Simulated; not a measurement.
# CO on Ir(100): change of the work function, part 3 of 5

Wanted: Δφ(θ) for CO/Ir(100), starting from the hollow site.

Plane-wave DFT, PBE, built-in PAW.

So far, work function, upper face (eV): step 2 (the clean slab) 5.56; step 3 (38 atoms, coverage 0.111 ML, cell 3x3) 6.00.

**4. Adsorbate added, k-mesh 6×6×1, coverage 0.25 ML**

System of this step: CO/Ir(100). The cell holds 18 atoms: 16 Ir, 1 C and 1 O. Cell: a = 5.431 Å, b = 5.431 Å, c = 25.915 Å, α = 90.0°, β = 90.0°, γ = 90.0°. Vacuum lies along c.

Another coverage, to see how the dipoles act on each other as their distance changes.

input.yaml

```yaml
crystal:
  lattice:
    - [5.4305800796, 0.0, 0.0]
    - [0.0, 5.4305800796, 0.0]
    - [0.0, 0.0, 25.9146726501]
  atoms:
    - { symbol: Ir, position: [0.25, 0.25, 0.3472936016] }
    - { symbol: Ir, position: [0.0, 0.0, 0.4213829033] }
    - { symbol: Ir, position: [0.25, 0.25, 0.4973079251] }
    - { symbol: Ir, position: [0.0, 0.0, 0.5689242318] }
    - { symbol: Ir, position: [0.25, 0.75, 0.3472936016] }
    - { symbol: Ir, position: [0.0, 0.5, 0.4213829033] }
    - { symbol: Ir, position: [0.25, 0.75, 0.4973079251] }
    - { symbol: Ir, position: [0.0, 0.5, 0.5689242318] }
    - { symbol: Ir, position: [0.75, 0.25, 0.3472936016] }
    - { symbol: Ir, position: [0.5, 0.0, 0.4213829033] }
    - { symbol: Ir, position: [0.75, 0.25, 0.4973079251] }
    - { symbol: Ir, position: [0.5, 0.0, 0.5689242318] }
    - { symbol: Ir, position: [0.75, 0.75, 0.3472936016] }
    - { symbol: Ir, position: [0.5, 0.5, 0.4213829033] }
    - { symbol: Ir, position: [0.75, 0.75, 0.4973079251] }
    - { symbol: Ir, position: [0.5, 0.5, 0.5689242318] }
    - { symbol: C, position: [0.25, 0.25, 0.6079441119] }
    - { symbol: O, position: [0.25, 0.25, 0.6527063984] }
kpoints:
  mp_grid: { grid: [6, 6, 1] }
hamiltonian:
  xc: pbe
scf:
  occupations: { method: fermi_dirac, width: 0.1 }
  convergence: { dr2_threshold: 1.0e-08 }
efield:
  axis: 3
  dipole_correction: true
  ramp_position: 0.97
  ramp_width: 0.06
relax:
  f_tol: 0.02
  max_steps: 60
  constraints: [{ sites: [0, 1, 4, 5, 8, 9, 12, 13] }]
output:
  bader: true
  dos: { projected: true, e_range: [-8, 4] }
  write_potential: true
  write_density: true
  volumetric_format: npy
  elf: true
```

Command:

```bash
$ dft run input.yaml --threads 4 --pin off --max-ram 12288MiB --backend cpu --events-out ev --progress --plain --runs-dir out
```

Numbers of over 12 decimals in the logs are rounded to 6 here.

The log of the run:

```text
[...]
Crystal: 18 atoms, lattice volume = 764.255 Å³
Basis set: ecut = 420 eV, 14899 PW (Γ), exchange–correlation on 80×80×360 points (8 copies of the dense FFT grid, shifted against one another)
Bands: 170, of which v1, the nominal top of the filled ones, is band 141 counted from 1 (140 counted from 0)
Symmetry: 8 space group operations
[...]
k-points: 10 of 36
[...]
SCF iter   1: F=—  HF=-191772.333145 eV  |F-HF|=—  |Δ(HF+E_count)|=         —  Δρ=7.06e-3  dr2=2.03e0  ethr=1.77e-3  p=-0.149 e·Å  D=-3.52e-2 V/Å  ΔV_dip=0.91 eV  dr2_dipole=6.54e-2  V_vac-E_F(+/−)=6.12/5.21 eV  ⟨swp⟩=9.5  Hψ=7599  notcnv=0  defer=35
[...]
SCF iter  10: F=-191772.248209 eV  HF=-191772.248209 eV  |F-HF|=8.69e-8  |Δ(HF+E_count)|=   4.17e-7  Δρ=7.87e-7  dr2=9.10e-9  ethr=3.55e-12  p=-0.108 e·Å  D=-2.56e-2 V/Å  ΔV_dip=0.66 eV  dr2_dipole=2.40e-12  V_vac-E_F(+/−)=6.23/5.57 eV  ⟨swp⟩=18.2  Hψ=14122  notcnv=0
SCF 1 converged in 10 iterations: F = -191772.248209 eV  dr2 = 9.10e-9
[...]
relax step   1: F+E_penalty+E_count = -191772.24820927 eV  Δ(F+E_penalty+E_count) = +0.000e0 eV  max|allowed force component| = 5.399e0 eV/Å  Δτ_max = 0.0000 Å  (10 SCF iters, accepted)
[...]
SCF iter  10: F=-191772.610800 eV  HF=-191772.610800 eV  |F-HF|=4.45e-8  |Δ(HF+E_count)|=   1.18e-7  Δρ=4.52e-7  dr2=2.35e-9  ethr=3.55e-12  p=-0.151 e·Å  D=-3.57e-2 V/Å  ΔV_dip=0.92 eV  dr2_dipole=2.51e-10  V_vac-E_F(+/−)=6.46/5.54 eV  ⟨swp⟩=16.1  Hψ=12761  notcnv=0
SCF 2 converged in 10 iterations: F = -191772.610800 eV  dr2 = 2.35e-9
[...]
relax step   2: F+E_penalty+E_count = -191772.61079980 eV  Δ(F+E_penalty+E_count) = -3.626e-1 eV  max|allowed force component| = 7.193e-1 eV/Å  Δτ_max = 0.1947 Å  (10 SCF iters, accepted)
SCF iter   1: F=—  HF=-191772.680874 eV  |F-HF|=—  |Δ(HF+E_count)|=         —  Δρ=3.50e-3  dr2=5.36e-2  ethr=3.23e-4  p=-0.151 e·Å  D=-3.57e-2 V/Å  ΔV_dip=0.92 eV  dr2_dipole=3.50e-3  V_vac-E_F(+/−)=6.46/5.53 eV  ⟨swp⟩=4.0  Hψ=3837  notcnv=0  defer=48
[...]
SCF iter   9: F=-191772.671854 eV  HF=-191772.671854 eV  |F-HF|=1.86e-8  |Δ(HF+E_count)|=   6.55e-8  Δρ=3.75e-7  dr2=2.91e-9  ethr=3.55e-12  p=-0.153 e·Å  D=-3.62e-2 V/Å  ΔV_dip=0.94 eV  dr2_dipole=1.84e-11  V_vac-E_F(+/−)=6.50/5.56 eV  ⟨swp⟩=16.4  Hψ=12530  notcnv=0
SCF 3 converged in 9 iterations: F = -191772.671854 eV  dr2 = 2.91e-9
relax step   3: F+E_penalty+E_count = -191772.67185429 eV  Δ(F+E_penalty+E_count) = -6.105e-2 eV  max|allowed force component| = 4.810e-1 eV/Å  Δτ_max = 0.0652 Å  (9 SCF iters, accepted)
[...]
relax step   4: F+E_penalty+E_count = -191772.68150811 eV  Δ(F+E_penalty+E_count) = -9.654e-3 eV  max|allowed force component| = 4.347e-1 eV/Å  Δτ_max = 0.0587 Å  (9 SCF iters, accepted)
[...]
relax step   5: F+E_penalty+E_count = -191772.68458556 eV  Δ(F+E_penalty+E_count) = -3.077e-3 eV  max|allowed force component| = 2.184e-2 eV/Å  Δτ_max = 0.0132 Å  (7 SCF iters, accepted)
SCF iter   1: F=—  HF=-191772.685322 eV  |F-HF|=—  |Δ(HF+E_count)|=         —  Δρ=9.61e-5  dr2=1.00e-4  ethr=3.07e-7  p=-0.147 e·Å  D=-3.48e-2 V/Å  ΔV_dip=0.90 eV  dr2_dipole=3.33e-6  V_vac-E_F(+/−)=6.47/5.56 eV  ⟨swp⟩=2.4  Hψ=2884  notcnv=0
[...]
SCF iter   6: F=-191772.684635 eV  HF=-191772.684635 eV  |F-HF|=4.45e-8  |Δ(HF+E_count)|=   1.34e-7  Δρ=6.87e-7  dr2=4.76e-9  ethr=3.55e-12  p=-0.147 e·Å  D=-3.49e-2 V/Å  ΔV_dip=0.90 eV  dr2_dipole=5.11e-10  V_vac-E_F(+/−)=6.47/5.56 eV  ⟨swp⟩=12.2  Hψ=12497  notcnv=0
SCF 6 converged in 6 iterations: F = -191772.684635 eV  dr2 = 4.76e-9
relax step   6: F+E_penalty+E_count = -191772.68463530 eV  Δ(F+E_penalty+E_count) = -4.974e-5 eV  max|allowed force component| = 6.084e-3 eV/Å  Δτ_max = 0.0014 Å  (6 SCF iters, accepted)
[...]
SCF converged after 6 iterations
Free energy (F): -191772.684635 eV
[...]
Internal energy: -191771.955785 eV  (E = F + TS)
E sigma→0 (E₀):  -191772.320210 eV
Entropy (-TS):   -0.728850 eV (-40.492 meV/atom)
Fermi energy:    3.649455 eV
Dipole field:    D = -0.034835 V/Å  (p = -0.147129 e·Å, saw-weighted, corrected)
Work function:   Φ+ = 6.4667 eV   Φ− = 5.5639 eV
[...]
--- Forces (eV/Å), atoms counted from 1 ---
  atom   1  Ir     0.00000000    -0.00000000     0.66769731
  atom   2  Ir    -0.05402667    -0.05402667    -0.63255899
  atom   3  Ir    -0.00000000     0.00000000    -0.00002387
  atom   4  Ir    -0.00322040    -0.00322040     0.00053851
  atom   5  Ir     0.00000000    -0.00000000     0.60295771
  atom   6  Ir    -0.05402667     0.05402667    -0.63255899
  atom   7  Ir     0.00000000    -0.00000000     0.00088897
  atom   8  Ir    -0.00322040     0.00322040     0.00053851
  atom   9  Ir     0.00000000     0.00000000     0.60295771
  atom  10  Ir     0.05402667    -0.05402667    -0.63255899
  atom  11  Ir    -0.00000000    -0.00000000     0.00088897
  atom  12  Ir     0.00322040    -0.00322040     0.00053851
  atom  13  Ir     0.00000000     0.00000000     0.64843973
  atom  14  Ir     0.05402667     0.05402667    -0.63255899
  atom  15  Ir     0.00000000     0.00000000     0.00398341
  atom  16  Ir     0.00322040     0.00322040     0.00053851
  atom  17  C     -0.00000000    -0.00000000    -0.00582196
  atom  18  O      0.00000000    -0.00000000     0.00608367
  max |Σ_I F_I| component: 3.03e-5 eV/Å
--- Band table (eV; the first three rows and the last of 10) ---
  k-point 0: bands = [... 137 lower, 3.6219, 4.0786, 4.1311, 4.2954, 4.3744, 4.3744, 4.3819, 4.3931, ... 25 higher]
  k-point 1: bands = [... 137 lower, 3.8924, 3.9290, 3.9592, 4.0465, 4.0610, 4.0995, 4.1216, 4.2483, ... 25 higher]
  k-point 2: bands = [... 137 lower, 3.4570, 3.4856, 3.6734, 3.7111, 3.8245, 3.8584, 3.9700, 4.0852, ... 25 higher]
  k-point 9: bands = [... 137 lower, 2.4603, 2.4603, 2.4931, 3.1600, 3.1600, 3.2777, 3.2905, 3.3096, ... 25 higher]
--- Relaxed structure (6 steps of the walk, 6 accepted, 0 SCFs on fresh bases) ---
  F+E_penalty+E_count = -191772.68463530 eV   max|allowed force component| = 6.084e-3 eV/Å
  atoms:
    - { symbol: Ir, position: [0.250000, 0.250000, 0.3472936016] }
    - { symbol: Ir, position: [0.0, 0.0, 0.4213829033] }
    - { symbol: Ir, position: [0.250000, 0.250000, 0.495739] }
    - { symbol: Ir, position: [0.0020089, 0.0020089, 0.569766] }
    - { symbol: Ir, position: [0.250000, 0.75, 0.3472936016] }
    - { symbol: Ir, position: [0.0, 0.500000, 0.4213829033] }
    - { symbol: Ir, position: [0.250000, 0.75, 0.496961] }
    - { symbol: Ir, position: [0.0020089, 0.497991, 0.569766] }
    - { symbol: Ir, position: [0.75, 0.250000, 0.3472936016] }
    - { symbol: Ir, position: [0.500000, 0.0, 0.4213829033] }
    - { symbol: Ir, position: [0.75, 0.250000, 0.496961] }
    - { symbol: Ir, position: [0.497991, 0.0020089, 0.569766] }
    - { symbol: Ir, position: [0.75, 0.75, 0.3472936016] }
    - { symbol: Ir, position: [0.500000, 0.500000, 0.4213829033] }
    - { symbol: Ir, position: [0.75, 0.75, 0.497576] }
    - { symbol: Ir, position: [0.497991, 0.497991, 0.569766] }
    - { symbol: C, position: [0.250000, 0.250000, 0.618094] }
    - { symbol: O, position: [0.250000, 0.250000, 0.664399] }
--- Bader charges: 18 sites ---
  site symbol  charge [e]  shift [e]
     0     Ir     -0.0580     0.0000
     1     Ir      0.0580     0.0000
     2     Ir      0.0750     0.0000
     3     Ir      0.0485     0.0005
     4     Ir     -0.0599     0.0000
     5     Ir      0.0580     0.0000
     6     Ir      0.0667     0.0001
     7     Ir      0.0485     0.0005
     8     Ir     -0.0599     0.0000
     9     Ir      0.0580     0.0000
    10     Ir      0.0668     0.0001
    11     Ir      0.0485     0.0005
    12     Ir     -0.0661     0.0000
    13     Ir      0.0580     0.0000
    14     Ir     -0.0015     0.0000
    15     Ir      0.0485     0.0005
    16      C      0.6295     0.0020
    17      O     -1.0185     0.0042
  estimated error of the sums over rays = 6.4e-4 e
```

Wall time 5.1 min (4 threads of Arm Neoverse V1, shared host); peak memory 3.3 GiB.

The steps of the relaxation:

| step | energy less that of the first step (eV) | largest force component (eV/Å) |
| --- | --- | --- |
| 1 | 0.0000 | 5.3986 |
| 2 | -0.3626 | 0.7193 |
| 3 | -0.4236 | 0.4810 |
| 4 | -0.4333 | 0.4347 |
| 5 | -0.4364 | 0.0218 |
| 6 | -0.4364 | 0.0061 |

The run keeps the 8 symmetry operations that it works with, so distortions that break them were not tested.

The atoms that moved most (Å):

| atom | dx | dy | dz | length |
| --- | --- | --- | --- | --- |
| O18 | 0.000 | 0.000 | 0.303 | 0.303 |
| C17 | 0.000 | 0.000 | 0.263 | 0.263 |
| Ir3 | 0.000 | 0.000 | -0.041 | 0.041 |
| Ir8 | 0.011 | -0.011 | 0.022 | 0.027 |
| Ir16 | -0.011 | -0.011 | 0.022 | 0.027 |
| Ir4 | 0.011 | 0.011 | 0.022 | 0.027 |
| Ir12 | -0.011 | 0.011 | 0.022 | 0.027 |
| Ir11 | 0.000 | 0.000 | -0.009 | 0.009 |

Final coordinates:

```cif
data_structure
_symmetry_space_group_name_H-M 'P 1'
_symmetry_Int_Tables_number 1
_cell_length_a 5.4306
_cell_length_b 5.4306
_cell_length_c 25.9147
_cell_angle_alpha 90.000
_cell_angle_beta 90.000
_cell_angle_gamma 90.000
_cell_volume 764.25
loop_
_atom_site_label
_atom_site_type_symbol
_atom_site_fract_x
_atom_site_fract_y
_atom_site_fract_z
_atom_site_occupancy
Ir1 Ir 0.25000 0.25000 0.34729 1
Ir2 Ir 0.00000 0.00000 0.42138 1
Ir3 Ir 0.25000 0.25000 0.49574 1
Ir4 Ir 0.00201 0.00201 0.56977 1
Ir5 Ir 0.25000 0.75000 0.34729 1
Ir6 Ir 0.00000 0.50000 0.42138 1
Ir7 Ir 0.25000 0.75000 0.49696 1
Ir8 Ir 0.00201 0.49799 0.56977 1
Ir9 Ir 0.75000 0.25000 0.34729 1
Ir10 Ir 0.50000 0.00000 0.42138 1
Ir11 Ir 0.75000 0.25000 0.49696 1
Ir12 Ir 0.49799 0.00201 0.56977 1
Ir13 Ir 0.75000 0.75000 0.34729 1
Ir14 Ir 0.50000 0.50000 0.42138 1
Ir15 Ir 0.75000 0.75000 0.49758 1
Ir16 Ir 0.49799 0.49799 0.56977 1
C17 C 0.25000 0.25000 0.61809 1
O18 O 0.25000 0.25000 0.66440 1
```

Numbers from this step:

| Quantity | Value |
| --- | --- |
| energy at zero smearing | -191772.3202 eV |
| work function, upper face | 6.467 eV |
| work function, lower face | 5.564 eV |
| dipole along the normal | -0.1471 e·Å |
| step between the vacuum levels | 0.9028 eV |

The density of states has structure finer than the step of the table below, so its rows give means over 0.25 eV, whole bins alone (the curve runs from -8 to 1.98 eV). Peaks (eV: height): -5.410: 34.4, -4.420: 34.0, -3.370: 48.2, -3.250: 36.9, -3.100: 45.3, -1.980: 61.9, 0.840: 39.9.

Table of density of states by energy, zero at the Fermi level; means over each step:

| energy (eV) | density of states (states/eV a cell) |
| --- | --- |
| -7.75 | 3.03 |
| -7.50 | 7.83 |
| -7.25 | 9.89 |
| -7.00 | 11.2 |
| -6.75 | 19.9 |
| -6.50 | 19.8 |
| -6.25 | 19.9 |
| -6.00 | 15.6 |
| -5.75 | 19.6 |
| -5.50 | 21.2 |
| -5.25 | 16.1 |
| -5.00 | 10.9 |
| -4.75 | 18.5 |
| -4.50 | 20.2 |
| -4.25 | 18.4 |
| -4.00 | 18.8 |
| -3.75 | 15.7 |
| -3.50 | 25.4 |
| -3.25 | 27.7 |
| -3.00 | 22.9 |
| -2.75 | 18.5 |
| -2.50 | 12.9 |
| -2.25 | 18.8 |
| -2.00 | 33.5 |
| -1.75 | 18.8 |
| -1.50 | 20.3 |
| -1.25 | 21.0 |
| -1.00 | 21.6 |
| -0.75 | 23.6 |
| -0.50 | 20.6 |
| -0.25 | 22.3 |
| 0.00 | 23.1 |
| 0.25 | 18.7 |
| 0.50 | 17.2 |
| 0.75 | 24.8 |
| 1.00 | 20.3 |
| 1.25 | 12.0 |
| 1.50 | 9.60 |
| 1.75 | 5.66 |

Projected DOS per atom over height of the atomic layer and energy from the Fermi level. Layers: Ir4 Ir4 Ir4 Ir4 C O from below.

Ten even steps from '0' (0.03 states/eV) to '9' (2.19 states/eV), each cell a mean:
```
111110
233200
576400
544400
844601
744602
844701
544701
944701
632601
633601
788700
445400
455401
445412
344312
355435
364223
266369
155235
033110
011000
```
Columns: height of the atomic layer (Å) from 9 to 17.2 (not evenly spaced); rows upwards: energy from the Fermi level (eV) from -7.96 to 1.95.

Electrostatic potential energy in the ca plane at fractional y = 0.250, with atoms of Ir and C and O within 0.2 Å of it. With pseudopotentials it is smooth inside the atoms' cores, unlike the true potential.

Values in eV, 8 rows by 16 columns, each cell a mean:
```
  6 -15  -3   3   2 -17  -2   3   7   9  10  10  10  10  10  10
 -2 -57 -27   5  -7 -60 -21   6   8   9  10  10  10  10  10  10
  0 -49 -21   5  -5 -52 -16   6   8   9  10  10  10  10  10  10
  7  -5   1   2   3  -6   1   2   6   9  10  10  10  10  10  10
  6 -15  -3   3   1 -17  -1   2   0   3   7  10  10  10  10  10
 -2 -57 -27   5  -9 -60 -20   4 -39 -38 -15  10  10  10  10  10
  0 -49 -21   5  -6 -53 -15   4 -27 -24  -8  10  10  10  10  10
  7  -5   1   2   3  -6   2   2   4   7   9  10  10  10  10  10
```
Columns run along c (16.0 Å, from fractional 0.29 to 0.90 of the cell; values clipped at the 3rd and 97th percentile), rows up along a (5.4 Å). Atoms in or near the plane, at fractional coordinates: Ir at (0.35, 0.25), Ir at (0.50, 0.25), Ir at (0.35, 0.75), Ir at (0.50, 0.75), C at (0.62, 0.25), O at (0.66, 0.25).

Valence density in the ca plane at fractional y = 0.250, with atoms of Ir and C and O within 0.2 Å of it. It is the smooth field of the valence electrons, not physical close to the nuclei.

Values in e/Å³, 8 rows by 16 columns, each cell a mean:
```
0.2 1.4 0.7 0.3 0.4 1.4 0.5 0.3 0.1 0.0 0.0 0.0 0.0 0.0 0.0 0.0
0.5 6.7 2.8 0.2 0.9 7.1 2.1 0.2 0.1 0.0 0.0 0.0 0.0 0.0 0.0 0.0
0.4 5.2 2.1 0.2 0.7 5.6 1.5 0.2 0.1 0.0 0.0 0.0 0.0 0.0 0.0 0.0
0.1 0.7 0.4 0.4 0.3 0.7 0.4 0.4 0.2 0.0 0.0 0.0 0.0 0.0 0.0 0.0
0.2 1.4 0.7 0.3 0.4 1.4 0.5 0.4 0.5 0.5 0.3 0.0 0.0 0.0 0.0 0.0
0.5 6.7 2.8 0.2 1.0 7.2 1.9 0.3 1.3 3.5 2.5 0.0 0.0 0.0 0.0 0.0
0.4 5.2 2.1 0.2 0.8 5.6 1.4 0.3 1.1 2.4 1.7 0.0 0.0 0.0 0.0 0.0
0.1 0.7 0.4 0.4 0.4 0.7 0.4 0.4 0.3 0.2 0.1 0.0 0.0 0.0 0.0 0.0
```
Columns run along c (16.0 Å, from fractional 0.29 to 0.90 of the cell), rows up along a (5.4 Å). Atoms in or near the plane, at fractional coordinates: Ir at (0.35, 0.25), Ir at (0.50, 0.25), Ir at (0.35, 0.75), Ir at (0.50, 0.75), C at (0.62, 0.25), O at (0.66, 0.25).

ELF in the ca plane at fractional y = 0.250, with atoms of Ir and C and O within 0.2 Å of it. It is the smooth field of the valence electrons, not physical close to the nuclei.

Values, 8 rows by 16 columns, each cell a mean:
```
0.25 0.40 0.30 0.29 0.29 0.38 0.29 0.32 0.25 0.04 0.04 0.01 0.00 0.00 0.00 0.00
0.29 0.58 0.47 0.19 0.33 0.58 0.42 0.22 0.17 0.03 0.00 0.00 0.00 0.00 0.00 0.00
0.27 0.58 0.43 0.22 0.31 0.58 0.38 0.25 0.19 0.03 0.00 0.00 0.00 0.00 0.00 0.00
0.27 0.36 0.28 0.32 0.30 0.33 0.28 0.33 0.27 0.06 0.11 0.03 0.00 0.00 0.00 0.00
0.25 0.40 0.29 0.29 0.29 0.38 0.28 0.29 0.53 0.45 0.62 0.14 0.00 0.00 0.00 0.00
0.30 0.58 0.47 0.19 0.34 0.58 0.41 0.24 0.50 0.64 0.79 0.26 0.00 0.00 0.00 0.00
0.27 0.58 0.43 0.22 0.32 0.59 0.36 0.25 0.58 0.67 0.80 0.23 0.00 0.00 0.00 0.00
0.27 0.36 0.28 0.32 0.30 0.33 0.28 0.31 0.42 0.29 0.47 0.10 0.00 0.00 0.00 0.00
```
Columns run along c (16.0 Å, from fractional 0.29 to 0.90 of the cell), rows up along a (5.4 Å). Atoms in or near the plane, at fractional coordinates: Ir at (0.35, 0.25), Ir at (0.50, 0.25), Ir at (0.35, 0.75), Ir at (0.50, 0.75), C at (0.62, 0.25), O at (0.66, 0.25).

The relaxation took 6 steps and lowered the energy by 0.44 eV; the largest force on the free atoms ends at 0.0061 eV/Å.

By hand: a sheet of dipoles makes a step −p/(ε₀A) in the electron's potential. With e/ε₀ = 180.95 V·Å, p = -0.1471 e·Å and A = 29.49 Å², that is −180.95 × (-0.1471) / 29.49 = +0.903 eV, and the two vacuum levels of the run differ by +0.903 eV.

The covered face has 6.47 eV, +0.90 eV against the clean one; the bare back face has moved by -0.01 eV, a measure of how thin the slab is.

**5. Adsorbate added, k-mesh 6×6×1, coverage 0.5 ML**

System of this step: CO/Ir(100). The cell holds 20 atoms: 16 Ir, 2 C and 2 O. Its edges and angles: a = 5.431 Å, b = 5.431 Å, c = 25.915 Å, α = 90.0°, β = 90.0°, γ = 90.0°. Vacuum lies along c.

Another coverage, to see how the dipoles act on each other as their distance changes.

Changes to input.yaml since step 4:

```diff
@@ -23,3 +23,5 @@
     - { symbol: C, position: [0.25, 0.25, 0.6079441119] }
+    - { symbol: C, position: [0.75, 0.75, 0.6079441119] }
     - { symbol: O, position: [0.25, 0.25, 0.6527063984] }
+    - { symbol: O, position: [0.75, 0.75, 0.6527063984] }
 kpoints:
@@ -46,2 +48 @@
   volumetric_format: npy
-  elf: true
```

The log of the run:

```text
[...]
Crystal: 20 atoms, lattice volume = 764.255 Å³
Basis set: ecut = 420 eV, 14899 PW (Γ), exchange–correlation on 80×80×360 points (8 copies of the dense FFT grid, shifted against one another)
Bands: 176, of which v1, the nominal top of the filled ones, is band 146 counted from 1 (145 counted from 0)
Symmetry: 16 space group operations
[...]
2     Ir      0.0102     0.0000
     3     Ir      0.1304     0.0009
     4     Ir     -0.0632     0.0000
     5     Ir      0.0651     0.0000
     6     Ir      0.0677     0.0000
     7     Ir      0.1304     0.0009
[...]
16      C      0.6634     0.0025
    17      C      0.6634     0.0025
    18      O     -1.0045     0.0043
    19      O     -1.0045     0.0043
  estimated error of the sums over rays = 4.9e-4 e
[key lines of the parts left out:]
SCF converged after 8 iterations
Free energy (F): -192590.821285 eV
Fermi energy:    3.740783 eV
Dipole field:    D = -0.056933 V/Å  (p = -0.240460 e·Å, saw-weighted, corrected)
Work function:   Φ+ = 7.0123 eV   Φ− = 5.5368 eV
```

Run time: 4.9 min. Hardware: 4 threads; peak memory 3.4 GiB; 19 min of CPU time.

Relaxation path:

| step | energy less that of the first step (eV) | largest force component (eV/Å) |
| --- | --- | --- |
| 1 | 0.0000 | 5.0874 |
| 2 | -0.7395 | 1.3681 |
| 3 | -0.9536 | 0.5508 |
| 4 | -1.0094 | 0.2586 |
| 5 | -1.0170 | 0.0173 |

The run keeps the 16 symmetry operations that it works with, so distortions that break them were not tested.

The atoms that moved most (Å):

| atom | dx | dy | dz | length |
| --- | --- | --- | --- | --- |
| O19 | 0.000 | 0.000 | 0.336 | 0.336 |
| O20 | 0.000 | 0.000 | 0.336 | 0.336 |
| C17 | 0.000 | 0.000 | 0.302 | 0.302 |
| C18 | 0.000 | 0.000 | 0.302 | 0.302 |
| Ir4 | 0.000 | 0.000 | 0.049 | 0.049 |
| Ir8 | 0.000 | 0.000 | 0.049 | 0.049 |
| Ir16 | 0.000 | 0.000 | 0.049 | 0.049 |
| Ir12 | 0.000 | 0.000 | 0.049 | 0.049 |

The relaxed structure:

```cif
data_structure
_symmetry_space_group_name_H-M 'P 1'
_symmetry_Int_Tables_number 1
_cell_length_a 5.4306
_cell_length_b 5.4306
_cell_length_c 25.9147
_cell_angle_alpha 90.000
_cell_angle_beta 90.000
_cell_angle_gamma 90.000
_cell_volume 764.25
loop_
_atom_site_label
_atom_site_type_symbol
_atom_site_fract_x
_atom_site_fract_y
_atom_site_fract_z
_atom_site_occupancy
Ir1 Ir 0.25000 0.25000 0.34729 1
Ir2 Ir 0.00000 0.00000 0.42138 1
Ir3 Ir 0.25000 0.25000 0.49610 1
Ir4 Ir 0.00000 0.00000 0.57081 1
Ir5 Ir 0.25000 0.75000 0.34729 1
Ir6 Ir 0.00000 0.50000 0.42138 1
Ir7 Ir 0.25000 0.75000 0.49666 1
Ir8 Ir 0.00000 0.50000 0.57081 1
Ir9 Ir 0.75000 0.25000 0.34729 1
Ir10 Ir 0.50000 0.00000 0.42138 1
Ir11 Ir 0.75000 0.25000 0.49666 1
Ir12 Ir 0.50000 0.00000 0.57081 1
Ir13 Ir 0.75000 0.75000 0.34729 1
Ir14 Ir 0.50000 0.50000 0.42138 1
Ir15 Ir 0.75000 0.75000 0.49610 1
Ir16 Ir 0.50000 0.50000 0.57081 1
C17 C 0.25000 0.25000 0.61960 1
C18 C 0.75000 0.75000 0.61960 1
O19 O 0.25000 0.25000 0.66566 1
O20 O 0.75000 0.75000 0.66566 1
```

The relaxation took 5 steps and lowered the energy by 1.0 eV; the largest force on the free atoms ends at 0.017 eV/Å.

The covered face has 7.01 eV, +1.45 eV against the clean one; the bare back face has moved by -0.04 eV, a measure of how thin the slab is.

(Part 3 of 5 ends here.)

[Logs are printed without paths, hosts, clocks, repeated set-up lines and the standing remarks that a program may print on its own settings, such as how far it seeks lower states.]

[Hosts, paths, dates, database ids (printed as entryN), source tags and the programs' standing remarks are cut or masked in the printed files.]

[Maps of the electrostatic potential energy from the program leave out the sawtooth potential of an applied field or a dipole correction, so their vacuum need not be flat; planar profiles and work functions include it.]

[The density of states shown here was stored with 400 of the rows of the run's finer table, so its peaks can read low, often by over a quarter, or be missed, and its means over a window can be off by a tenth or more.]
